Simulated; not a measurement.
# Angle-resolved view of the (110) face of zinc-blende GaP (10-atom slab), part 3 of 3

Wanted: the bands by layer, the work function or ionisation potential, and valence spectra of the (110) face of zinc-blende GaP (10-atom slab).

DFT, PBEsol, plane-wave PAW, scalar-relativistic; PAW set soft_1.

So far, gap on the k-mesh (eV): step 2 (relaxation) 0.887.

## 3. Layer-resolved bands, DOS and potential (continued)

Shapes are the site's partial DOS without matrix elements, which overweights lines from ligand s bands. Intensity against emission energy less the core level's binding energy, zero at the valence-band maximum; read off at these points; 7 of 10 lines; values in % of the unpolarised maximum:

```tsv
emission energy less the core level's binding energy (eV)	P K-beta	P K-beta, E along x	P K-beta, E along y	P K-beta, E along z	P L2,3	Ga K-beta valence	Ga K-beta valence, E along x
-16.50	0.567	0.593	0.567	0.542	1.70	3.62	3.97
-16.00	0.731	0.765	0.731	0.698	2.41	4.26	4.68
-15.50	1.01	1.06	1.01	0.964	3.85	5.07	5.56
-15.00	1.41	1.48	1.41	1.34	6.21	6.04	6.62
-14.50	1.68	1.77	1.67	1.59	7.65	7.13	7.82
-14.00	1.58	1.67	1.58	1.51	6.88	8.42	9.24
-13.50	1.36	1.43	1.35	1.31	6.49	10.2	11.2
-13.00	1.30	1.35	1.29	1.27	8.40	12.8	14.1
-12.50	1.47	1.52	1.44	1.46	14.0	16.7	18.3
-12.00	1.88	1.92	1.82	1.89	24.3	22.0	24.2
-11.50	2.46	2.51	2.38	2.49	38.7	28.7	31.6
-11.00	3.10	3.19	3.03	3.09	57.0	35.9	39.6
-10.50	3.64	3.77	3.60	3.54	79.6	42.2	46.8
-10.00	3.89	4.06	3.87	3.74	98.2	45.5	50.9
-9.50	3.78	4.02	3.71	3.61	92.9	43.9	50.0
-9.00	3.59	3.92	3.53	3.32	59.9	38.2	44.2
-8.50	3.80	4.27	3.85	3.28	27.6	31.4	36.4
-8.00	4.87	5.64	5.10	3.88	13.1	26.5	30.5
-7.50	7.63	9.10	8.21	5.57	8.26	24.7	28.1
-7.00	14.1	17.3	15.5	9.69	7.79	25.9	29.0
-6.50	25.5	30.9	27.3	18.1	12.0	29.3	31.9
-6.00	34.0	40.0	35.1	27.0	17.6	33.3	35.1
-5.50	32.9	37.5	32.7	28.7	17.9	36.9	38.1
-5.00	29.2	32.3	28.6	26.7	16.7	41.3	42.5
-4.50	29.3	31.5	29.1	27.3	15.2	48.8	50.3
-4.00	37.2	39.6	37.8	34.3	14.2	60.7	62.7
-3.50	52.9	57.3	52.4	49.1	13.5	75.6	77.7
-3.00	68.7	73.5	64.1	68.3	12.4	89.4	91.1
-2.50	80.9	85.1	74.3	83.4	10.4	98.0	99.8
-2.00	93.2	93.5	88.0	98.2	9.77	99.6	103
-1.78	97.6	94.4	93.8	105	9.72	97.6	102
-1.50	99.9	91.4	99.3	109	9.75	92.4	98.2
-1.28	99.2	85.9	102	110	10.0	86.4	93.9
-1.18	98.2	82.7	102	110	10.3	83.2	91.4
-1.00	95.4	75.6	101	109	10.7	76.9	86.2
-0.50	76.3	50.9	83.1	95.0	8.97	57.7	67.7
0.00	39.8	26.7	42.4	50.3	3.12	40.0	47.8
0.50	15.7	11.9	16.3	18.9	0.834	27.0	32.1
1.00	7.65	6.16	7.90	8.89	0.551	18.7	21.9
```

Window up to 4.8 eV. Shell moments, by row:

```tsv
element	shell	occupied states an atom	centre of occupied part (eV)	rms width of occupied part (eV)	centre up to the window's top (eV)	rms width up to the window's top (eV)
P	3s	1.406	-8.91	2.986	-6.782	5.357
P	3p	3.689	-2.843	2.295	-1.511	3.279
Ga	4s	1.094	-6.781	2.847	-3.183	5.289
Ga	4p	1.76	-4.815	3.667	-1.03	4.925
Ga	3d	9.989	-14.43	0.693	-14.42	0.8016
```

Shapes are the site's partial DOS without matrix elements, which overweights lines from ligand s bands. Emission peaks, by row:

```tsv
line	energy (eV)	height (%)
P K-beta	-5.856	34.65
P K-beta	-1.456	100
P K-beta, E along x	-5.906	40.36
P K-beta, E along x	-1.806	94.49
P K-beta, E along y	-5.906	35.33
P K-beta, E along y	-1.156	102.1
P K-beta, E along z	-5.656	28.95
P K-beta, E along z	-1.306	110
P L2,3	-14.46	7.659
P L2,3	-9.806	100
P L2,3	-5.756	18.38
P L2,3	-0.8556	10.8
Ga K-beta valence	-9.906	45.59
Ga K-beta valence	-2.156	100
Ga K-beta valence, E along x	-9.806	51.22
Ga K-beta valence, E along x	-2.056	102.6
Ga K-beta valence, E along y	-10.01	45.04
Ga K-beta valence, E along y	-2.256	100.9
Ga K-beta valence, E along z	-9.906	40.62
Ga K-beta valence, E along z	-2.156	96.7
Ga L3-N1	-10.36	41.95
Ga L3-N1	-5.906	100
```

Recipe: projected DOS times atomic cross section and asymmetry factor (linear light, 30° from the polarisation), occupied states only, Fermi edge at 300 K, a Lorentzian width of 0.2 eV growing by 0.08 eV per eV of binding energy, and a resolution of 0.2 eV. Each atom is damped by exp[−depth/(λ cos θ)], θ = 45° from the normal, λ from the universal curve. Curves are cut 10 eV under the photon energy, above any shell that the free atom's threshold puts out of reach, or at the lower edge of the window: 11.2 eV at 21.2 eV, 16.6 eV at 40.8 eV, 16.6 eV at 250 eV, 16.6 eV at 1486.7 eV and 16.6 eV at 5414.7 eV. Matrix elements of the solid and inelastic losses aren't modelled, nor non-dipole terms, which matter above 3 keV.

Share of each shell in the spectrum's area (%), by photon energy:

```tsv
shell	21.2 eV	40.8 eV	250 eV	1486.7 eV	5414.7 eV
P 3s	4.7	14.1	1.8	8.0	26.0
P 3p	66.0	14.5	3.3	3.3	2.6
Ga 4s	0.4	3.1	0.6	4.8	26.5
Ga 4p	28.9	1.8	0.4	2.5	5.3
Ga 3d	0.0	66.4	93.9	81.3	39.6
```

Cross sections used, in Mb an electron:

```tsv
shell	21.2 eV	40.8 eV	250 eV	1486.7 eV	5414.7 eV
P 3s	0.075	0.21	0.023	7.5e-4	3.1e-5
P 3p	0.40	0.15	0.019	1.6e-4	2.0e-6
Ga 4s	0.0091	0.067	0.011	5.8e-4	4.1e-5
Ga 4p	0.35	0.035	0.0048	2.1e-4	6.6e-6
Ga 3d	-	0.40	0.25	0.0015	1.1e-5
```

Regions along c: top from 12.6 to 19.0 Å, middle from 9.5 to 12.6 Å.

States with weight above 0.08 nearest the zero at X of the zone, within the window kept, -6.8 to 5.1 eV (levels that the program groups as degenerate share a row):

```tsv
E (eV)	weight, total	weight, top	weight, middle
-2.41	1.00	0.27	0.45
-1.88	1.00	0.39	0.21
-1.80	1.00	0.45	0.10
-1.66	1.00	0.30	0.40
-1.13	1.00	0.48	0.03
-0.69	1.00	0.42	0.15
0.89	1.00	0.38	0.24
1.44	1.00	0.46	0.08
1.90	1.00	0.28	0.44
2.49	1.00	0.29	0.41
```

States with weight above 0.08 nearest the zero at Γ of the zone, within the window kept, -6.8 to 5.1 eV (levels that the program groups as degenerate share a row):

```tsv
E (eV)	weight, total	weight, top	weight, middle
-1.88	1.00	0.44	0.11
-1.83	1.00	0.39	0.21
-1.02	1.00	0.32	0.37
-0.49	1.00	0.36	0.28
-0.37	1.00	0.35	0.29
-0.32	1.00	0.44	0.12
0.00	1.00	0.30	0.39
1.65	1.00	0.30	0.40
1.83	1.00	0.38	0.23
2.13	1.00	0.46	0.08
```

States with weight above 0.08 nearest the zero at Y of the zone, within the window kept, -6.8 to 5.1 eV (levels that the program groups as degenerate share a row):

```tsv
E (eV)	weight, total	weight, top	weight, middle
-1.54	1.00	0.21	0.58
-1.46	1.00	0.30	0.38
-1.45	1.00	0.30	0.40
-1.24	1.00	0.42	0.14
-1.19	1.00	0.37	0.25
-1.09	1.00	0.46	0.08
-0.95	1.00	0.35	0.29
-0.76	1.00	0.42	0.15
-0.74	1.00	0.32	0.35
1.67	1.00	0.36	0.27
```

States with weight above 0.08 nearest the zero at S of the zone, within the window kept, -6.8 to 5.1 eV (levels that the program groups as degenerate share a row):

```tsv
E (eV)	weight, total	weight, top	weight, middle
-2.68	1.00	0.25	0.50
-2.04	1.00	0.33	0.33
-1.82	1.00	0.32	0.36
-1.75	1.00	0.45	0.10
-1.42	1.00	0.43	0.13
-0.72	1.00	0.36	0.27
-0.54	1.00	0.40	0.21
1.35	1.00	0.40	0.21
2.48	1.00	0.44	0.12
2.74	1.00	0.32	0.35
```

The largest force component on a free atom is 0.004 eV/Å, so the atoms are at rest for these settings too.

## 4. Summary of results

```yaml
ionisation_potential: 5.36 eV
electron_affinity_kohn_sham: 4.48 eV
states_held_at_the_top: -1.13 eV at X (48 % on each face)
```

The valence top of the (110) face of zinc-blende GaP (10-atom slab) lies 5.36 eV below the vacuum and the lowest empty level 4.48 eV. The gap on the path is indirect, from Γ to X. 1 level of weight over 0.3 between −3.0 and 3.0 eV at the labelled points keeps to the outer layers (over 36 % in the top region, under 6 % in the middle), as surface states do (in so thin a slab a quantum-well level with a node in the middle can look the same); it lies at -1.13 eV (X). At 21.2 eV the valence spectrum has its highest listed peaks within 10.8 eV at 0.6 eV (P 3p), 1.7 eV (P 3p) and 6.0 eV (P 3p). At 1486.7 eV the valence spectrum has its highest listed peaks within 13 eV at 1.7 eV (mixed, P 3p leading), 2.8 eV (mixed, P 3p leading), 6.0 eV (Ga 4s) and 10.0 eV (P 3s), and the deeper Ga 3d line at 14.5 eV is higher still (without the spin–orbit splitting that a measurement shows). The shell named is the one with most of the intensity, cross sections included, not always the one with most states there. In the main run, from 1486.7 eV towards hard X-rays the Ga 4s share grows by 22 points, as its cross section falls more slowly with photon energy than those of the shells it gains on. Semilocal functionals put filled localised shells such as Ga 3d too near the top of the filled states. The slab's own atoms span 8.1 Å, so bulk bands appear as a few quantum-well levels, and states of the two faces can mix. The affinity uses the Kohn–Sham gap, which is too small, so the true affinity is lower and the true ionisation potential usually higher.

Measured cost of the runs behind these results (PBEsol, GaP, 10 atoms, cutoff 420 eV), all on 4 threads of Intel Xeon at 2.50GHz (Skylake/Cascade Lake), shared host:

| run | k-mesh | wall time |
| --- | --- | --- |
| relaxation of atoms | 6×4×1 | 83 s |
| SCF, states at listed k-points and DOS | 8×6×1 | 1.8 min |

[Logs are printed without paths, hosts, clocks, repeated set-up lines and the standing remarks that a program may print on its own settings, such as how far it seeks lower states.]

[Hosts, paths, dates, database ids (printed as entryN), source tags and the programs' standing remarks are cut or masked in the printed files.]

[Maps of the electrostatic potential energy from the program leave out the sawtooth potential of an applied field or a dipole correction, so their vacuum need not be flat; work functions include it.]
